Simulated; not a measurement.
# How settings change the result for amorphous Si0.5Ge0.5 (532 atoms), part 2 of 4

Aim: see how far forces, energy and pressure of amorphous Si0.5Ge0.5 (532 atoms) move when the settings change, and what each change costs. A setting counts as converged where the r.m.s. difference of forces stays under 1 % of the r.m.s. force.

Kohn-Sham DFT, PBE, PAW (set soft_1), plane waves.

The cell: 266 Si and 266 Ge. The quench rate of 100 K/ps far exceeds what a furnace or splat quench reaches. The starting topology of bonds comes from the classical model. The Brillouin zone is sampled at Γ only, in a cell whose shortest periodic width is 23 Å.

So far. Step 3 (Support functions low): Forces differ from the reference by 0.41 meV/Å r.m.s., 0.094 % of their size, well within a tolerance of 1 %; the energy by -0.84 meV/atom. Step 4 (Cutoff 600 eV): Forces differ from the reference by 0.10 meV/Å r.m.s., 0.024 % of their size, well within a tolerance of 1 %; the energy by -0.48 meV/atom. It took 46 s and 13 cycles; the reference's time can't be set against it, since the two runs asked for unlike analyses.

### Step 5. Dispersion D3(BJ)

Semilocal functionals miss long-range dispersion, so a term for it is added. Such a term doesn't depend on the density, so the levels stay.

This step: Kohn-Sham DFT, PBE+D3(BJ), PAW (set soft_1), plane waves.

input.yaml

```yaml
crystal:
  lattice:
    - [22.5744, 0.0, 0.0]
    - [0.0, 22.5744, 0.0]
    - [0.0, 0.0, 22.5744]
  atoms:
    [... the 532 atom lines of step 2 ...]
kpoints:
  mp_grid: { grid: [1, 1, 1] }
hamiltonian:
  xc: pbe
  dispersion: d3bj
  pseudopotentials: { kind: paw, paw: { folder: soft_1 } }
scf:
  occupations: { method: gaussian, width: 0.05 }
output:
  forces: true
  stress: true
  populations: true
  dos:
    method: { smearing: { sigma: 0.15 } }
    de: 0.1
    projected: { site_lists: { Ge: [Ge], Si: [Si] } }
  eigenvalues: true
```

The run is started by

```
dft run input.yaml --threads 32 --pin off --max-ram 92160MiB --backend cuda --events-out ev --progress --plain --runs-dir out --max-vram 78GiB
```

Log:

```text
[...]
GPU FFT provider: cuFFT
GPU libraries: cuBLAS 13.8.1, cuFFT 12.4.0, cuSOLVER 12.3.2
[...]
Crystal: 532 atoms, lattice volume = 11503.994 Å³
Basis set: ecut = 420 eV, 225055 PW (Γ), exchange–correlation on 320×320×320 points (8 copies of the dense FFT grid, shifted against one another)
Bands: 2926, of which v1, the nominal top of the filled ones, is band 2394 counted from 1 (2393 counted from 0)
Symmetry: 1 space group operations
[...]
k-points: 1
[...]
GPU buffer pool allocated for 4096000 grid points (all kernels)
[...]
SCF iter   1: F=—  HF=-1311621.242803 eV  |F-HF|=—  |Δ(HF+E_count)|=         —  Δρ=3.60e-2  dr2=5.37e2  ethr=3.10e-3  ⟨swp⟩=6.0  Hψ=12837  notcnv=0  defer=298
[...]
SCF iter  18: F=—  HF=-1311570.663663 eV  |F-HF|=—  |Δ(HF+E_count)|=   1.35e-8  Δρ=4.30e-7  dr2=1.63e-7  ethr=1.06e-11  ⟨swp⟩=2.0  Hψ=4835  notcnv=0  defer=480
SCF iter  19: F=-1311570.663663 eV  HF=-1311570.663663 eV  |F-HF|=4.42e-8  |Δ(HF+E_count)|=   2.14e-8  Δρ=2.95e-7  dr2=5.38e-8  ethr=2.09e-12  ⟨swp⟩=13.0  Hψ=15412  notcnv=0
WARN: dispersion: an atom stands within reach of a switch of its C6 between two reference coordination numbers of its element: through that C6 alone, e_disp changes by 0.025 eV or more while the distances to its neighbours run over a stretch of 0.05 Å that contains this geometry (sites counted from 0 in the run's list of atoms or, [...]
SCF 1 converged in 19 iterations: F = -1311570.663663 eV  dr2 = 5.38e-8
[...]
SCF converged after 19 iterations
Free energy (F): -1311570.663663 eV
[...]
Internal energy: -1311570.394857 eV  (E = F + TS)
E sigma→0 (E₀):  -1311570.529260 eV
Entropy (-TS):   -0.268807 eV (-0.505 meV/atom)
Fermi energy:    7.290342 eV
[...]
Σ components = -1311570.663663   (vs F -1311570.663663, Δ=0.00e0)
--- Forces (eV/Å), atoms counted from 1 ---
[... 532 lines of forces left out ...]
  max |Σ_I F_I| component: 4.16e-5 eV/Å
--- Stress (GPa, compression-positive) ---
        0.077245      -0.028934       0.013053
       -0.028934      -0.674822       0.195638
        0.013053       0.195638      -1.692594
  P = ⅓ Tr σ = -0.7634 GPa (-7.634 kbar)
--- Band table (eV) ---
[... left out ...]
--- Löwdin populations: 532 sites ---
  site symbol       q [e]
[... 532 lines, one an atom, left out ...]
  spilling = 0.004699 (of n_electrons = 4788.000000)
```

The job ended after 26 s (1 × NVIDIA GB200 with 32 threads of Arm Neoverse V2, shared host; peak memory 7.8 GiB; 66 s of CPU time).

That memory is the host's; the program planned up to 68.1 GiB on the GPU.

The program notes that the dispersion model switches parameters near this geometry.

Forces differ from the reference by 32 meV/Å r.m.s., 7.2 % of their size; the pressure by -2.0 GPa. The program warns that the dispersion model switches parameters near this geometry, so part of the change in forces and pressure may be an artefact.

### Step 6. K-mesh 2×2×2

Large cells are often run on few k-points; this run checks whether the reference had enough.

This step: Kohn-Sham DFT, PBE, PAW (set soft_1), plane waves.

input.yaml, the sections that differ from step 5:

```yaml
kpoints:
  mp_grid: { grid: [2, 2, 2] }
hamiltonian:
  xc: pbe
  pseudopotentials: { kind: paw, paw: { folder: soft_1 } }
output:
  forces: true
  stress: true
  populations: true
  dos:
    method: { smearing: { sigma: 0.08 } }
    de: 0.1
    projected: { site_lists: { Ge: [Ge], Si: [Si] } }
  eigenvalues: true
# crystal, scf: as in step 5
```

Log:

```text
Engine: dft, aarch64-unknown-linux-gnu
Pseudopotentials: kind: paw
Pseudopotential: Si, paw, valence charge 4, recommended cutoff 420 eV (normal), soft_1/Si.paw
Pseudopotential: Ge, paw, valence charge 14, recommended cutoff 420 eV (normal), soft_1/Ge.paw
[... 5 lines on functional and potentials left out ...]
Error: memory limit exceeded: the `cold-start seed` phase needs 92.99 GiB against the run's memory maximum of 90.00 GiB; largest carriers: wavefunctions 78.43 GiB, trial-orbital tables 11.44 GiB, unmodelled-tail allowance 1.12 GiB, GPU driver and libraries 0.83 GiB, ion tables 0.76 GiB; [...]
name one with --spill-dir DIR, on a local disk that has 68.63 GiB free on top of a fifth of its size, which is kept free (a 1 TiB disk: 273.43 GiB free)
with nothing else changed it takes a maximum of at least 92.99 GiB, with nothing to spare, and 102.29 GiB leaves up to a tenth: --max-ram 102.29GiB where that set the maximum, else more of the term that did, and with no share typed, where 102.29 GiB is over 0.88 of the host's memory or its container's limit, [...]
```

The job ended after 37 s (1 × NVIDIA GB200 with 32 threads; peak memory 1.1 GiB).

That memory is the host's.

The run ended with an error.

The program's message: “Error: memory limit exceeded: the `cold-start seed` phase needs 92.99 GiB against the run's memory maximum of 90.00 GiB; largest carriers: wavefunctions 78.43 GiB, trial-orbital tables 11.44 GiB, unmo …”

The refusal is over memory: the job needs 92.99 GiB where 90.00 GiB were allowed.

### Step 7. K-mesh 2×2×2

After the refusal for memory the run is tried again with basis.xc_grid typed, in the hope of saving memory. Against the reference, the k-mesh goes from 1×1×1 to 2×2×2 and the exchange-correlation grid changes.

Edit input.yaml of step 6 so:

```diff
@@ -23 +23,3 @@
   eigenvalues: true
+basis:
+  xc_grid: 1
```

Log:

```text
Engine: dft, aarch64-unknown-linux-gnu
Pseudopotentials: kind: paw
Pseudopotential: Si, paw, valence charge 4, recommended cutoff 420 eV (normal), soft_1/Si.paw
Pseudopotential: Ge, paw, valence charge 14, recommended cutoff 420 eV (normal), soft_1/Ge.paw
[... 5 lines on functional and potentials left out ...]
Error: memory limit exceeded: the `cold-start seed` phase needs 92.49 GiB against the run's memory maximum of 90.00 GiB; largest carriers: wavefunctions 78.43 GiB, trial-orbital tables 11.44 GiB, unmodelled-tail allowance 1.12 GiB, GPU driver and libraries 0.83 GiB, ion tables 0.26 GiB; [...]
name one with --spill-dir DIR, on a local disk that has 68.63 GiB free on top of a fifth of its size, which is kept free (a 1 TiB disk: 273.43 GiB free)
with nothing else changed it takes a maximum of at least 92.49 GiB, with nothing to spare, and 101.74 GiB leaves up to a tenth: --max-ram 101.74GiB where that set the maximum, else more of the term that did, and with no share typed, where 101.74 GiB is over 0.88 of the host's memory or its container's limit, [...]
```

It took 27 s on 1 × NVIDIA GB200 with 32 threads; peak memory 1.1 GiB.

That memory is the host's.

The run ended with an error.

The program's message: “Error: memory limit exceeded: the `cold-start seed` phase needs 92.49 GiB against the run's memory maximum of 90.00 GiB; largest carriers: wavefunctions 78.43 GiB, trial-orbital tables 11.44 GiB, unmo …”

The refusal is over memory: the job needs 92.49 GiB where 90.00 GiB were allowed.

### Step 8. Functional revPBE

This functional strengthens the gradient correction of exchange, which tends to weaken binding against PBE.

This step: Kohn-Sham DFT, revPBE, PAW (set soft_1), plane waves.

input.yaml, the sections that differ from step 7:

```yaml
kpoints:
  mp_grid: { grid: [1, 1, 1] }
hamiltonian:
  xc: revpbe
  pseudopotentials: { kind: paw, paw: { folder: soft_1 } }
output:
  forces: true
  stress: true
  populations: intrinsic
  dos:
    method: { smearing: { sigma: 0.08 } }
    de: 0.1
    projected: { site_lists: { Ge: [Ge], Si: [Si] } }
  eigenvalues: true
# crystal, scf: as in step 7
# basis: removed
```

Log:

```text
[...]
GPU FFT provider: cuFFT
GPU libraries: cuBLAS 13.8.1, cuFFT 12.4.0, cuSOLVER 12.3.2
[...]
Crystal: 532 atoms, lattice volume = 11503.994 Å³
Basis set: ecut = 420 eV, 225055 PW (Γ), exchange–correlation on 320×320×320 points (8 copies of the dense FFT grid, shifted against one another)
Bands: 2926, of which v1, the nominal top of the filled ones, is band 2394 counted from 1 (2393 counted from 0)
Symmetry: 1 space group operations
[...]
k-points: 1
[...]
GPU buffer pool allocated for 4096000 grid points (all kernels)
[...]
SCF iter   1: F=—  HF=-1313129.734143 eV  |F-HF|=—  |Δ(HF+E_count)|=         —  Δρ=3.65e-2  dr2=5.40e2  ethr=3.10e-3  ⟨swp⟩=6.0  Hψ=11533  notcnv=0  defer=297
[...]
SCF iter  18: F=—  HF=-1313083.799853 eV  |F-HF|=—  |Δ(HF+E_count)|=   3.22e-7  Δρ=5.49e-7  dr2=2.18e-7  ethr=1.72e-11  ⟨swp⟩=3.0  Hψ=4838  notcnv=0  defer=483
SCF iter  19: F=-1313083.799853 eV  HF=-1313083.799853 eV  |F-HF|=4.49e-8  |Δ(HF+E_count)|=   6.29e-8  Δρ=3.40e-7  dr2=8.09e-8  ethr=2.09e-12  ⟨swp⟩=13.0  Hψ=14654  notcnv=0
SCF 1 converged in 19 iterations: F = -1313083.799853 eV  dr2 = 8.09e-8
[...]
SCF converged after 19 iterations
Free energy (F): -1313083.799853 eV
[...]
Internal energy: -1313083.533584 eV  (E = F + TS)
E sigma→0 (E₀):  -1313083.666719 eV
Entropy (-TS):   -0.266269 eV (-0.501 meV/atom)
Fermi energy:    7.377492 eV
[...]
Σ components = -1313083.799853   (vs F -1313083.799853, Δ=0.00e0)
--- Forces (eV/Å), atoms counted from 1 ---
[... 532 lines of forces left out ...]
  max |Σ_I F_I| component: 5.78e-5 eV/Å
--- Stress (GPa, compression-positive) ---
        3.224881      -0.017030       0.000763
       -0.017030       2.435954       0.215213
        0.000763       0.215213       1.414884
  P = ⅓ Tr σ = 2.3586 GPa (23.586 kbar)
--- Band table (eV) ---
[... left out ...]
--- intrinsic populations: 532 sites ---
  site symbol       q [e]
[... 532 lines, one an atom, left out ...]
  spilling = -0.000000 (of n_electrons = 4788.000000)
```

Elapsed: 29 s, on 1 × NVIDIA GB200 with 32 threads; peak memory 7.7 GiB.

That memory is the host's; the program planned up to 68.1 GiB on the GPU.

Forces differ from the reference by 13 meV/Å r.m.s., 2.9 % of their size; the pressure by +1.1 GPa.

### Step 9. Spin polarised

Spin is switched on, but no starting moments are typed.

This step: Kohn-Sham DFT, PBE, PAW (set soft_1), plane waves.

input.yaml, the sections that differ from step 8:

```yaml
hamiltonian:
  xc: pbe
  pseudopotentials: { kind: paw, paw: { folder: soft_1 } }
scf:
  occupations: { method: gaussian, width: 0.05 }
  lower_state_search: "off"
output:
  forces: true
  stress: true
  populations: true
  dos:
    method: { smearing: { sigma: 0.1 } }
    de: 0.1
    projected: { site_lists: { Ge: [Ge], Si: [Si] } }
  eigenvalues: true
magnetization:
  spin_polarized: true
# crystal, kpoints: as in step 8
```

Log:

```text
[...]
Crystal: 532 atoms, lattice volume = 11503.994 Å³
Basis set: ecut = 420 eV, 225055 PW (Γ), exchange–correlation on 320×320×320 points (8 copies of the dense FFT grid, shifted against one another)
Bands: 2926, of which v1, the nominal top of the filled ones, is band 2394 counted from 1 (2393 counted from 0)
Symmetry: 1 space group operations
[...]
k-points: 1
[...]
SCF iter   1: F=—  HF=-1311461.670703 eV  |F-HF|=—  |Δ(HF+E_count)|=         —  Δρ=1.80e-2 (↑1.80e-2 ↓1.80e-2)  dr2=5.37e2  dr2_m=0.00e0  M=0.000 μB ∫|m|=0.000 μB  β_m=0.30  ethr=3.10e-3  ⟨swp⟩=6.0  Hψ=12831  notcnv=0  defer=300
[...]
spin=Collinear: Kerker preconditioning applied to the charge; magnetization (m = ρ↑ − ρ↓) channel mixes plain (no charge-response kernel on spin).
SCF iter   2: F=—  HF=-1311442.749300 eV  |F-HF|=—  |Δ(HF+E_count)|=    1.89e1  Δρ=1.40e-2 (↑1.40e-2 ↓1.40e-2)  dr2=3.48e2  dr2_m=0.00e0  M=0.000 μB ∫|m|=0.000 μB  β_m=0.65  ethr=3.10e-3  ⟨swp⟩=1.0  Hψ=3365  notcnv=0  defer=320
[...]
SCF iter   6: F=—  HF=-1311175.732010 eV  |F-HF|=—  |Δ(HF+E_count)|=    2.35e2  Δρ=1.59e-2 (↑1.54e-2 ↓1.59e-2)  dr2=2.96e1  dr2_m=2.43e1  M=295.505 μB ∫|m|=296.032 μB  ethr=4.74e-5  ⟨swp⟩=2.0  Hψ=2725  notcnv=0  defer=480
[...]
SCF iter   7: F=—  HF=-1311377.017042 eV  |F-HF|=—  |Δ(HF+E_count)|=         —  Δρ=1.22e-2 (↑1.22e-2 ↓1.21e-2)  dr2=1.73e0  dr2_m=1.55e1  M=55.941 μB ∫|m|=58.257 μB  β_m=0.87  ethr=4.74e-5  ⟨swp⟩=4.5  Hψ=13503  notcnv=0  defer=846
[...]
SCF iter  16: F=—  HF=-1311411.090026 eV  |F-HF|=—  |Δ(HF+E_count)|=   4.82e-4  Δρ=1.40e-5 (↑1.28e-5 ↓1.40e-5)  dr2=3.90e-5  dr2_m=1.80e-5  M=0.119 μB ∫|m|=0.295 μB  β_m=0.96  ethr=2.49e-9  ⟨swp⟩=3.5  Hψ=11885  notcnv=0  defer=804
[...]
SCF iter  20: F=—  HF=-1311411.090398 eV  |F-HF|=—  |Δ(HF+E_count)|=   5.61e-7  Δρ=5.63e-7 (↑5.63e-7 ↓5.63e-7)  dr2=1.88e-6  dr2_m=0.00e0  M=0.000 μB ∫|m|=0.000 μB  β_m=0.83  ethr=1.17e-10  ⟨swp⟩=2.0  Hψ=4680  notcnv=0  defer=314
[...]
SCF 1 converged in 22 iterations: F = -1311411.090398 eV  dr2 = 4.50e-8
[...]
SCF converged after 22 iterations
[...]
Free energy (F): -1311411.090398 eV
[...]
Internal energy: -1311410.821592 eV  (E = F + TS)
E sigma→0 (E₀):  -1311410.955995 eV
Entropy (-TS):   -0.268806 eV (-0.505 meV/atom)
Fermi energy:    7.290340 eV
[...]
Σ components = -1311411.090398   (vs F -1311411.090398, Δ=0.00e0)
--- Forces (eV/Å), atoms counted from 1 ---
[... 532 lines of forces left out ...]
  max |Σ_I F_I| component: 2.78e-5 eV/Å
--- Stress (GPa, compression-positive) ---
        2.107510      -0.017364       0.007708
       -0.017364       1.338274       0.211074
        0.007708       0.211074       0.316295
  P = ⅓ Tr σ = 1.2540 GPa (12.540 kbar)
--- Band table (eV) ---
[... left out ...]
--- Löwdin populations: 532 sites ---
  site symbol       q [e]    m [muB]
[... 532 lines, one an atom, left out ...]
  spilling = 0.004699 (of n_electrons = 4788.000000)
```

Wall time 42 s (1 × NVIDIA GB200 with 32 threads); peak memory 7.8 GiB.

That memory is the host's.

The program notes that it cut back its plan to fit the GPU's memory and spin was on with no starting moments.

Keys that differ from the reference: magnetization.spin_polarized = true and scf.lower_state_search = "off".

Forces differ from the reference by 0.002 meV/Å r.m.s., 4.0e-4 % of their size. It took 42 s and 22 cycles; the reference's time can't be set against it, since the two runs asked for unlike analyses. The run ended on the unpolarised solution; from a start without moments that doesn't show that none is preferred.

The run gave:

```
free energy                             : -1311411.0904 eV
free energy per atom                    : -2465.0584 eV/atom
SCF cycles                              : 22
pressure                                : 1.254 GPa
r.m.s. force component                  : 0.4359 eV/Å
longest force                           : 1.908 eV/Å
Fermi energy                            : 7.29 eV
levels partly filled by over 2 per cent : 28
spilling of the projection              : 0.004699
```

Length of the force by element and coordination:

| element | coordination | atoms | mean length of the force (eV/Å) | spread | least | most |
| --- | --- | --- | --- | --- | --- | --- |
| Ge | all | 266 | 0.690 | 0.303 | 0.124 | 1.82 |
| Ge | 3 | 2 | 0.752 | 0.246 | 0.506 | 0.998 |
| Ge | 4 | 196 | 0.711 | 0.312 | 0.124 | 1.82 |
| Ge | 5 | 64 | 0.619 | 0.268 | 0.124 | 1.15 |
| Ge | 6 | 4 | 0.760 | 0.176 | 0.472 | 0.922 |
| Si | all | 266 | 0.694 | 0.302 | 0.0806 | 1.91 |
| Si | 3 | 5 | 0.493 | 0.164 | 0.257 | 0.746 |
| Si | 4 | 191 | 0.698 | 0.315 | 0.125 | 1.91 |
| Si | 5 | 67 | 0.705 | 0.269 | 0.0806 | 1.56 |
| Si | 6 | 3 | 0.496 | 0.142 | 0.321 | 0.668 |

Löwdin charges by element (they lack the spilled electrons, 0.042 e an atom on average):

| element | coordination | atoms | mean charge (e) | spread | least | most |
| --- | --- | --- | --- | --- | --- | --- |
| Ge | all | 266 | -0.0011 | 0.0335 | -0.0955 | 0.0782 |
| Si | all | 266 | 0.0857 | 0.0327 | 0.0193 | 0.185 |

Density of states as counts of states in windows of 1 eV (from the Fermi level), total and some projections:

| from (eV) | to (eV) | total up | total down | Si p | Ge p | Si s | Ge s |
| --- | --- | --- | --- | --- | --- | --- | --- |
| -14 | -13 | 0.0 | 0.0 | 0.0 | 0.0 | 0.0 | 0.0 |
| -13 | -12 | 14.5 | 14.5 | 2.2 | 2.2 | 10.0 | 14.5 |
| -12 | -11 | 49.6 | 49.6 | 12.1 | 11.9 | 28.5 | 45.9 |
| -11 | -10 | 69.0 | 69.0 | 20.0 | 18.9 | 38.9 | 59.2 |
| -10 | -9 | 79.8 | 79.8 | 24.6 | 23.8 | 48.4 | 61.8 |
| -9 | -8 | 73.4 | 73.4 | 25.4 | 23.8 | 45.2 | 51.5 |
| -8 | -7 | 67.8 | 67.8 | 28.3 | 25.3 | 40.4 | 40.6 |
| -7 | -6 | 67.6 | 67.6 | 32.8 | 30.5 | 37.5 | 33.3 |
| -6 | -5 | 69.7 | 69.7 | 41.1 | 38.0 | 33.7 | 25.4 |
| -5 | -4 | 74.3 | 74.3 | 60.3 | 54.8 | 18.6 | 13.5 |
| -4 | -3 | 126.2 | 126.2 | 116.0 | 109.8 | 13.1 | 11.0 |
| -3 | -2 | 145.8 | 145.8 | 133.5 | 132.2 | 11.9 | 10.6 |
| -2 | -1 | 131.1 | 131.1 | 117.2 | 121.1 | 10.3 | 9.6 |
| -1 | 0 | 93.1 | 93.1 | 76.1 | 81.4 | 11.4 | 11.8 |
| 0 | 1 | 90.5 | 90.5 | 67.6 | 67.5 | 17.2 | 18.0 |
| 1 | 2 | 114.4 | 114.4 | 79.5 | 78.6 | 25.0 | 22.9 |
| 2 | 3 | 142.9 | 142.9 | 98.3 | 99.1 | 26.6 | 21.7 |

Between -25 and -14 eV lie 2659 more states.

Not all projections were asked for or kept, so they needn't add up to the total.

The levels nearest the highest filled one (over half full), pooled over k-points and spins:

| level less the highest filled one (eV) | occupation |
| --- | --- |
| -0.0148 | 0.72 |
| -0.0148 | 0.72 |
| -0.005 | 0.621 |
| -0.005 | 0.621 |
| 0 | 0.566 |
| 0 | 0.566 |
| 0.0155 | 0.392 |
| 0.0155 | 0.392 |
| 0.022 | 0.324 |
| 0.022 | 0.324 |
| 0.0306 | 0.241 |
| 0.0306 | 0.241 |

(Part 2 of 4 ends here.)

[Logs are printed without paths, hosts, clocks, repeated set-up lines and the standing remarks that a program may print on its own settings, such as how far it seeks lower states.]

[Hosts, paths, dates, database ids (printed as entryN), source tags and the programs' standing remarks are cut or masked in the printed files.]
